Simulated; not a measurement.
# O on Ni(100): change of the work function, part 2 of 3

How does O on the hollow site change the work function of Ni(100) as the layer fills?

Plane-wave DFT, PBE, built-in PAW (the session's first sound run).

So far, work function, upper face (eV): step 2 (the clean slab) 4.88; step 3 (17 atoms, coverage 0.25 ML, cell 2x2) 5.20.

**4. Adsorbate added, k-mesh 6×6×1, coverage 0.5 ML**

System of this step: Ni8O (O/Ni(100)). The cell holds 18 atoms: 16 Ni and 2 O. Cell: a = 4.978 Å, b = 4.978 Å, c = 23.951 Å, α = 90.0°, β = 90.0°, γ = 90.0°. Vacuum lies along c.

Another coverage, to see how the dipoles act on each other as their distance changes.

Input file input.yaml:

```yaml
crystal:
  lattice:
    - [4.9780317396, 0.0, 0.0]
    - [0.0, 4.9780317396, 0.0]
    - [0.0, 0.0, 23.9514428134]
  atoms:
    - { symbol: Ni, position: [0.25, 0.25, 0.3757602442], spin: 0.76 }
    - { symbol: Ni, position: [0.0, 0.0, 0.4492422475], spin: 0.69 }
    - { symbol: Ni, position: [0.25, 0.25, 0.5236489954], spin: 0.7 }
    - { symbol: Ni, position: [0.0, 0.0, 0.5943534057], spin: 0.76 }
    - { symbol: Ni, position: [0.25, 0.75, 0.3757602442], spin: 0.76 }
    - { symbol: Ni, position: [0.0, 0.5, 0.4492422475], spin: 0.69 }
    - { symbol: Ni, position: [0.25, 0.75, 0.5236489954], spin: 0.7 }
    - { symbol: Ni, position: [0.0, 0.5, 0.5943534057], spin: 0.76 }
    - { symbol: Ni, position: [0.75, 0.25, 0.3757602442], spin: 0.76 }
    - { symbol: Ni, position: [0.5, 0.0, 0.4492422475], spin: 0.69 }
    - { symbol: Ni, position: [0.75, 0.25, 0.5236489954], spin: 0.7 }
    - { symbol: Ni, position: [0.5, 0.0, 0.5943534057], spin: 0.76 }
    - { symbol: Ni, position: [0.75, 0.75, 0.3757602442], spin: 0.76 }
    - { symbol: Ni, position: [0.5, 0.5, 0.4492422475], spin: 0.69 }
    - { symbol: Ni, position: [0.75, 0.75, 0.5236489954], spin: 0.7 }
    - { symbol: Ni, position: [0.5, 0.5, 0.5943534057], spin: 0.76 }
    - { symbol: O, position: [0.25, 0.25, 0.6242397558] }
    - { symbol: O, position: [0.75, 0.75, 0.6242397558] }
magnetization:
  spin_polarized: true
kpoints:
  mp_grid: { grid: [6, 6, 1] }
hamiltonian:
  xc: pbe
scf:
  occupations: { method: fermi_dirac, width: 0.1 }
  convergence: { dr2_threshold: 1.0e-08 }
efield:
  axis: 3
  dipole_correction: true
  ramp_position: 0.97
  ramp_width: 0.06
relax:
  f_tol: 0.02
  max_steps: 60
  constraints: [{ sites: [0, 1, 4, 5, 8, 9, 12, 13] }]
output:
  bader: true
  dos: { projected: true, e_range: [-8, 4] }
  write_potential: true
  write_density: true
  volumetric_format: npy
```

On the command line:

```bash
$ dft run input.yaml --threads 4 --pin off --max-ram 12288MiB --backend cpu --events-out ev --progress --plain --runs-dir out
```

Wall time 11 min (4 threads of Arm Neoverse V1, shared host); peak memory 3.6 GiB.

Relaxation path:

| step | energy less that of the first step (eV) | largest force component (eV/Å) |
| --- | --- | --- |
| 1 | 0.0000 | 1.1996 |
| 2 | -0.1957 | 0.8381 |
| 3 | -0.3494 | 0.3440 |
| 4 | -0.3692 | 0.0281 |
| 5 | -0.3693 | 0.0004 |

Forces are held to the 16 operations that the run works with; a distortion that breaks them can't arise in this run.

The atoms that moved most (Å):

| atom | dx | dy | dz | length |
| --- | --- | --- | --- | --- |
| O18 | 0.000 | 0.000 | 0.208 | 0.208 |
| O17 | 0.000 | 0.000 | 0.208 | 0.208 |
| Ni4 | 0.000 | 0.000 | 0.132 | 0.132 |
| Ni8 | 0.000 | 0.000 | 0.132 | 0.132 |
| Ni16 | 0.000 | 0.000 | 0.132 | 0.132 |
| Ni12 | 0.000 | 0.000 | 0.132 | 0.132 |
| Ni3 | 0.000 | 0.000 | -0.046 | 0.046 |
| Ni15 | 0.000 | 0.000 | -0.046 | 0.046 |

Final coordinates:

```
Ni O
1.0
     4.97803    0.00000    0.00000
     0.00000    4.97803    0.00000
     0.00000    0.00000   23.95144
Ni O
16 2
Direct
  0.25000 0.25000 0.37576
  0.00000 0.00000 0.44924
  0.25000 0.25000 0.52172
  0.00000 0.00000 0.59986
  0.25000 0.75000 0.37576
  0.00000 0.50000 0.44924
  0.25000 0.75000 0.52305
  0.00000 0.50000 0.59986
  0.75000 0.25000 0.37576
  0.50000 0.00000 0.44924
  0.75000 0.25000 0.52305
  0.50000 0.00000 0.59986
  0.75000 0.75000 0.37576
  0.50000 0.50000 0.44924
  0.75000 0.75000 0.52172
  0.50000 0.50000 0.59986
  0.25000 0.25000 0.63291
  0.75000 0.75000 0.63291
```

This step gave:

| Quantity | Value |
| --- | --- |
| energy at zero smearing | -94562.9847 eV |
| total moment | 11.57 μB |
| work function, upper face | 5.375 eV |
| work function, lower face | 4.885 eV |
| dipole along the normal | -0.06715 e·Å |
| step between the vacuum levels | 0.4904 eV |

The density of states has structure finer than the step of the table below, so its rows give means over 0.5 eV, whole bins alone (the curve runs from -8 to 1.98 eV). Peaks (eV: height): total -2.35: 58.4, -1.77: 56.4, -1.59: 57.1, -1.47: 57.6, -1.23: 64.1, -0.96: 62.1, -0.66: 59.8; up -2.32: 40.0, -2.23: 35.2, -2.17: 39.3, -1.95: 41.3, -1.14: 36.6, -0.81: 34.4, -0.66: 42.7; down -1.77: 34.1, -1.59: 35.2, -1.47: 31.0, -1.23: 34.8, -0.96: 35.6, -0.03: 31.7, 0.21: 48.8.

The density of states by energy, zero at the Fermi level; means over each step; values in states/eV a cell:

| energy (eV) | total | up | down |
| --- | --- | --- | --- |
| -7.5 | 1.42 | 0.768 | 0.653 |
| -7.0 | 4.07 | 2.90 | 1.17 |
| -6.5 | 7.65 | 3.45 | 4.20 |
| -6.0 | 5.86 | 3.91 | 1.95 |
| -5.5 | 9.48 | 4.40 | 5.08 |
| -5.0 | 6.36 | 2.93 | 3.44 |
| -4.5 | 7.44 | 4.90 | 2.54 |
| -4.0 | 16.7 | 11.5 | 5.15 |
| -3.5 | 22.5 | 14.3 | 8.16 |
| -3.0 | 29.2 | 15.2 | 14.0 |
| -2.5 | 35.3 | 21.4 | 13.9 |
| -2.0 | 38.8 | 22.4 | 16.4 |
| -1.5 | 44.8 | 23.1 | 21.7 |
| -1.0 | 51.3 | 28.9 | 22.3 |
| -0.5 | 39.2 | 16.9 | 22.4 |
| 0.0 | 30.7 | 4.99 | 25.7 |
| 0.5 | 13.4 | 2.69 | 10.7 |
| 1.0 | 6.57 | 3.00 | 3.57 |
| 1.5 | 5.35 | 1.91 | 3.44 |

Projected DOS per atom over height of the atomic layer and energy from the Fermi level. Layers: Ni4 Ni4 Ni4 Ni4 O2 from below.

Values in states/eV, 22 rows by 5 columns, each cell a mean:
```
0.23 0.28 0.21 0.23 0.16
0.26 0.32 0.22 0.25 0.21
0.33 0.30 0.29 0.56 0.41
1.10 0.98 0.94 0.94 0.50
1.92 1.65 1.78 1.62 0.56
3.12 2.06 2.44 2.04 0.54
3.94 2.79 2.82 2.98 0.25
3.34 2.45 2.70 2.94 0.23
2.57 1.89 2.00 2.70 0.18
2.39 2.49 2.47 2.30 0.17
1.39 1.78 1.70 1.61 0.14
1.19 1.98 1.94 1.21 0.18
0.89 1.94 1.61 0.90 0.21
0.55 1.22 0.85 0.43 0.22
0.31 0.57 0.43 0.22 0.32
0.18 0.28 0.33 0.24 1.08
0.17 0.23 0.35 0.47 2.39
0.06 0.16 0.13 0.34 1.52
0.14 0.25 0.13 0.50 1.72
0.04 0.09 0.16 0.45 1.32
0.03 0.10 0.13 0.08 0.16
0.03 0.11 0.12 0.03 0.04
```
Columns: height of the atomic layer (Å) from 9 to 15.2 (not evenly spaced); rows upwards: energy from the Fermi level (eV) from -7.96 to 1.95.

Projected DOS per atom, spin up over height of the atomic layer and energy from the Fermi level. Layers: Ni4 Ni4 Ni4 Ni4 O2 from below.

Ten even steps from '_' (0.01 states/eV) to '@' (2.27 states/eV), each cell a mean:
```
__________
__________
__________
__________
______::..
++====--..
@@####++__
##==++**__
##====##__
******++__
--======__
----==--__
::++++::__
..--::..__
__....____
________..
________==
________==
________--
______..--
__________
__________
```
Columns: height of the atomic layer (Å) from 9 to 15.2 (not evenly spaced); rows upwards: energy from the Fermi level (eV) from -7.96 to 1.95.

Projected DOS per atom, spin down over height of the atomic layer and energy from the Fermi level. Layers: Ni4 Ni4 Ni4 Ni4 O2 from below.

Values in states/eV, 22 rows by 5 columns, each cell a mean:
```
0.14 0.17 0.13 0.12 0.09
0.13 0.15 0.11 0.15 0.12
0.20 0.19 0.18 0.46 0.31
0.96 0.85 0.83 0.80 0.35
1.72 1.46 1.58 1.10 0.20
1.94 1.04 1.37 1.22 0.13
1.67 1.11 1.02 1.62 0.08
1.59 1.35 1.35 1.45 0.13
0.83 0.92 1.02 1.04 0.06
0.91 0.93 0.95 0.95 0.06
0.48 0.80 0.76 0.66 0.09
0.49 1.13 0.95 0.40 0.07
0.29 0.62 0.46 0.25 0.11
0.22 0.41 0.28 0.15 0.09
0.12 0.20 0.18 0.10 0.24
0.07 0.10 0.17 0.14 0.78
0.08 0.11 0.14 0.25 1.38
0.02 0.06 0.05 0.10 0.44
0.08 0.13 0.07 0.29 0.96
0.01 0.05 0.09 0.16 0.45
0.01 0.05 0.06 0.02 0.05
0.02 0.06 0.06 0.01 0.02
```
Columns: height of the atomic layer (Å) from 9 to 15.2 (not evenly spaced); rows upwards: energy from the Fermi level (eV) from -7.96 to 1.95.

Site moment by atom:

| atom | site moment (μB) |
| --- | --- |
| Ni1 | 0.774 |
| Ni2 | 0.711 |
| Ni3 | 0.690 |
| Ni4 | 0.709 |
| Ni5 | 0.763 |
| Ni6 | 0.711 |
| Ni7 | 0.775 |
| Ni8 | 0.709 |
| Ni9 | 0.763 |
| Ni10 | 0.711 |
| Ni11 | 0.775 |
| Ni12 | 0.709 |
| Ni13 | 0.774 |
| Ni14 | 0.711 |
| Ni15 | 0.690 |
| Ni16 | 0.709 |
| O17 | 0.187 |
| O18 | 0.187 |

The relaxation took 5 steps and lowered the energy by 0.37 eV; the largest force on the free atoms ends at 3.6e-4 eV/Å.

The covered face has 5.37 eV, +0.49 eV against the clean one; the bare back face has moved by +0.00 eV, a measure of how thin the slab is.

**5. The covered slab, k-mesh 12×12×1, coverage 1 ML**

System of this step: Ni4O (O/Ni(100)). The cell holds 5 atoms: 4 Ni and 1 O. Cell: a = 2.489 Å, b = 2.489 Å, c = 23.951 Å, α = 90.0°, β = 90.0°, γ = 90.0°. Vacuum lies along c.

input.yaml, the sections that differ from step 4:

```yaml
crystal:
  lattice:
    - [2.4890158698, 0.0, 0.0]
    - [0.0, 2.4890158698, 0.0]
    - [0.0, 0.0, 23.9514428134]
  atoms:
    - { symbol: Ni, position: [0.5, 0.5, 0.3757602442], spin: 0.76 }
    - { symbol: Ni, position: [0.0, 0.0, 0.4492422475], spin: 0.69 }
    - { symbol: Ni, position: [0.5, 0.5, 0.5236489954], spin: 0.7 }
    - { symbol: Ni, position: [0.0, 0.0, 0.5943534057], spin: 0.76 }
    - { symbol: O, position: [0.5, 0.5, 0.6242397558] }
kpoints:
  mp_grid: { grid: [12, 12, 1] }
relax:
  f_tol: 0.02
  max_steps: 60
  constraints: [{ sites: [0, 1] }]
output:
  bader: true
  write_potential: true
  write_density: true
  volumetric_format: npy
# magnetization, hamiltonian, scf, efield: as in step 4
```

The job ended after 100 s (4 threads; peak memory 0.65 GiB; 6.5 min of CPU time).

Relaxation path:

| step | energy less that of the first step (eV) | largest force component (eV/Å) |
| --- | --- | --- |
| 1 | 0.0000 | 1.5643 |
| 2 | -0.0933 | 1.1081 |
| 3 | -0.2124 | 0.1172 |
| 4 | -0.2103 | 0.1725 |
| 5 | -0.2151 | 0.0088 |

Relaxation step 4 was tried and not accepted.

Forces are held to the 8 operations that the run works with; a distortion that breaks them can't arise in this run.

The atoms that moved most (Å):

| atom | dx | dy | dz | length |
| --- | --- | --- | --- | --- |
| Ni4 | 0.000 | 0.000 | 0.303 | 0.303 |
| O5 | 0.000 | 0.000 | 0.252 | 0.252 |
| Ni3 | 0.000 | 0.000 | -0.047 | 0.047 |

Final coordinates:

```xyz
5
Lattice="2.4890 0.0000 0.0000 0.0000 2.4890 0.0000 0.0000 0.0000 23.9514" Properties=species:S:1:pos:R:3
Ni    1.2445    1.2445    9.0000
Ni    0.0000    0.0000   10.7600
Ni    1.2445    1.2445   12.4953
Ni    0.0000    0.0000   14.5387
O     1.2445    1.2445   15.2038
```

The relaxation took 5 steps and lowered the energy by 0.22 eV; the largest force on the free atoms ends at 0.0088 eV/Å.

The covered face has 5.76 eV, +0.88 eV against the clean one; the bare back face has moved by +0.00 eV, a measure of how thin the slab is.

**6. Work function against coverage**

This step: plane-wave DFT, PBE, built-in PAW; work function against coverage.

The runs are now put side by side.

This step gave:

- work function of the clean face: 4.883 eV
- largest change of the work function: 0.8782 eV

Table of work function of the covered face by coverage:

| coverage (adsorbates/nm²) | work function of the covered face (eV) |
| --- | --- |
| 0.00 | 4.88 |
| 4.04 | 5.20 |
| 8.07 | 5.37 |
| 16.14 | 5.76 |

The dipole per adsorbate comes from the change of the cell's dipole. Coverage, by row:

| coverage (1/nm²) | coverage (ML) | work function (eV) | change (eV) | dipole per adsorbate, positive end outwards (debye) | mean height of the added atoms over the highest substrate atom (Å) |
| --- | --- | --- | --- | --- | --- |
| 4.035 | 0.25 | 5.199 | 0.3157 | -0.202 | 0.845 |
| 8.071 | 0.5 | 5.375 | 0.4921 | -0.161 | 0.7917 |
| 16.14 | 1 | 5.761 | 0.8782 | -0.144 | 0.6651 |

**7. The 0.25 ML cell at another level of theory, cutoff 420 eV, functional PBEsol**

This step: plane-wave DFT, PBEsol, built-in PAW.

System of this step: Ni16O (O/Ni(100)). The cell holds 17 atoms: 16 Ni and 1 O. Its edges and angles: a = 4.978 Å, b = 4.978 Å, c = 23.951 Å, α = 90.0°, β = 90.0°, γ = 90.0°. Vacuum lies along c.

The geometry is kept and the functional is PBEsol.

Input file input.yaml:

```yaml
crystal:
  lattice:
    - [4.9780317396, 0.0, 0.0]
    - [0.0, 4.9780317396, 0.0]
    - [0.0, 0.0, 23.9514428134]
  atoms:
    - { symbol: Ni, position: [0.25, 0.25, 0.3757602442], spin: 0.7 }
    - { symbol: Ni, position: [0.0, 0.0, 0.4492422475], spin: 0.7 }
    - { symbol: Ni, position: [0.25, 0.25, 0.5200340176], spin: 0.7 }
    - { symbol: Ni, position: [0.0010122871, 0.0010122871, 0.5967524483], spin: 0.7 }
    - { symbol: Ni, position: [0.25, 0.75, 0.3757602442], spin: 0.7 }
    - { symbol: Ni, position: [0.0, 0.5, 0.4492422475], spin: 0.7 }
    - { symbol: Ni, position: [0.25, 0.75, 0.5232475759], spin: 0.7 }
    - { symbol: Ni, position: [0.0010122871, 0.4989877129, 0.5967524483], spin: 0.7 }
    - { symbol: Ni, position: [0.75, 0.25, 0.3757602442], spin: 0.7 }
    - { symbol: Ni, position: [0.5, 0.0, 0.4492422475], spin: 0.7 }
    - { symbol: Ni, position: [0.75, 0.25, 0.5232475759], spin: 0.7 }
    - { symbol: Ni, position: [0.4989877129, 0.0010122871, 0.5967524483], spin: 0.7 }
    - { symbol: Ni, position: [0.75, 0.75, 0.3757602442], spin: 0.7 }
    - { symbol: Ni, position: [0.5, 0.5, 0.4492422475], spin: 0.7 }
    - { symbol: Ni, position: [0.75, 0.75, 0.5256443232], spin: 0.7 }
    - { symbol: Ni, position: [0.4989877129, 0.4989877129, 0.5967524483], spin: 0.7 }
    - { symbol: O, position: [0.25, 0.25, 0.6320338619] }
magnetization:
  spin_polarized: true
kpoints:
  mp_grid: { grid: [6, 6, 1] }
hamiltonian:
  xc: pbesol
scf:
  occupations: { method: fermi_dirac, width: 0.1 }
  convergence: { dr2_threshold: 1.0e-08 }
efield:
  axis: 3
  dipole_correction: true
  ramp_position: 0.97
  ramp_width: 0.06
output:
  write_potential: true
  write_density: true
  volumetric_format: npy
```

Elapsed: 2.8 min, on 4 threads; peak memory 3.5 GiB; 11 min of CPU time.

This step gave:

```
energy at zero smearing        : -93432.1303 eV
total moment                   : 10.86 μB
work function, upper face      : 5.310 eV
work function, lower face      : 5.004 eV
dipole along the normal        : -0.04189 e·Å
step between the vacuum levels : 0.3059 eV
```

The work function comes to 5.31 eV, +0.11 eV from the first level.

**8. The 0.25 ML cell at another level of theory, cutoff 500 eV, functional r2SCAN**

This step: plane-wave DFT, r2SCAN, built-in PAW.

The geometry is kept and the functional is r2SCAN; other changes against the main runs: cutoff 420 → 500.

input.yaml, as its differences from that of step 7:

```diff
@@ -28,3 +28,3 @@
 hamiltonian:
-  xc: pbesol
+  xc: r2scan
 scf:
```

Elapsed: 11 min, on 4 threads; peak memory 5.2 GiB.

This step gave:

* energy at zero smearing: -94085.4459 eV
* total moment: 12.86 μB
* work function, upper face: 5.201 eV
* work function, lower face: 4.911 eV
* dipole along the normal: -0.03968 e·Å
* step between the vacuum levels: 0.2897 eV

Site moment by atom:

| atom | site moment (μB) |
| --- | --- |
| Ni1 | 0.894 |
| Ni2 | 0.841 |
| Ni3 | 0.901 |
| Ni4 | 0.870 |
| Ni5 | 0.873 |
| Ni6 | 0.841 |
| Ni7 | 0.913 |
| Ni8 | 0.870 |
| Ni9 | 0.873 |
| Ni10 | 0.841 |
| Ni11 | 0.913 |
| Ni12 | 0.870 |
| Ni13 | 0.889 |
| Ni14 | 0.841 |
| Ni15 | 0.699 |
| Ni16 | 0.870 |
| O17 | 0.167 |

The work function comes to 5.20 eV, +0.00 eV from the first level.

**9. The 0.25 ML cell at another level of theory, cutoff 420 eV, functional RPBE**

This step: plane-wave DFT, RPBE, built-in PAW.

The geometry is kept and the functional is RPBE.

input.yaml, as its differences from that of step 8:

```diff
@@ -28,3 +28,3 @@
 hamiltonian:
-  xc: r2scan
+  xc: rpbe
 scf:
```

It took 2.8 min on 4 threads; peak memory 3.5 GiB; 11 min of CPU time.

The work function comes to 5.02 eV, -0.18 eV from the first level.

**10. The series together**

Times are for 4 threads of Arm Neoverse V1, shared host. Results by setting:

| no. | functional | work function, upper face (eV) | dipole along the normal (e·Å) | time | memory (GiB) |
| --- | --- | --- | --- | --- | --- |
| 1 | pbesol | 5.310 | -0.04189 | 2.8 min | 3.5 |
| 2 | r2scan | 5.201 | -0.03968 | 11 min | 5.2 |
| 3 | rpbe | 5.015 | -0.04069 | 2.8 min | 3.5 |

(Continued in part 3 of 3.)

[Logs are printed without paths, hosts, clocks, repeated set-up lines and the standing remarks that a program may print on its own settings, such as how far it seeks lower states.]

[Hosts, paths, dates, database ids (printed as entryN), source tags and the programs' standing remarks are cut or masked in the printed files.]

[Maps of the electrostatic potential energy from the program leave out the sawtooth potential of an applied field or a dipole correction, so their vacuum need not be flat; planar profiles and work functions include it.]
